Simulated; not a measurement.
```
! title: NaCuS2, from a guessed structure to a relaxed one
! method: DFT, PBEsol, plane-wave PAW, files of the set soft_1, scalar-relativistic, ferromagnetic start, cell and ions relaxed at zero pressure; PAW set soft_1
! program: unnamed code
! settings: cutoff 420 eV, 9×9×9 k-mesh, Fermi-Dirac occupations, smearing width 0.05 eV, collinear spin, PAW set soft 1, starting moments 0.6 0 0 0 μB
! cost: 1 run, 40 s in all on 4 threads of Arm Neoverse V1, shared host (the runs of this entry)
! notes: The program’s warnings: seeded moment not kept.
! space group, relaxed: R-3m
! conventional cell: a = 3.480, b = 3.480, c = 19.652 Å; α = 90.0°, β = 90.0°, γ = 120.0°
! volume per atom: 17.18 Å³ (guess 17.81)
! total moment: 0.00 μB in the cell of 4 atoms
CELL_PARAMETERS angstrom
1.74008 1.00464 6.55075
-1.74008 1.00464 6.55075
0.00000 -2.00928 6.55075
ATOMIC_POSITIONS crystal
Cu 0.00000 0.00000 0.00000
S 0.26912 0.26912 0.26912
S 0.73088 0.73088 0.73088
Na 0.50000 0.50000 0.50000
```

[Logs are printed without paths, hosts, clocks, repeated set-up lines and the standing remarks that a program may print on its own settings, such as how far it seeks lower states.]

[Hosts, paths, dates, database ids (printed as entryN), source tags and the programs' standing remarks are cut or masked in the printed files.]
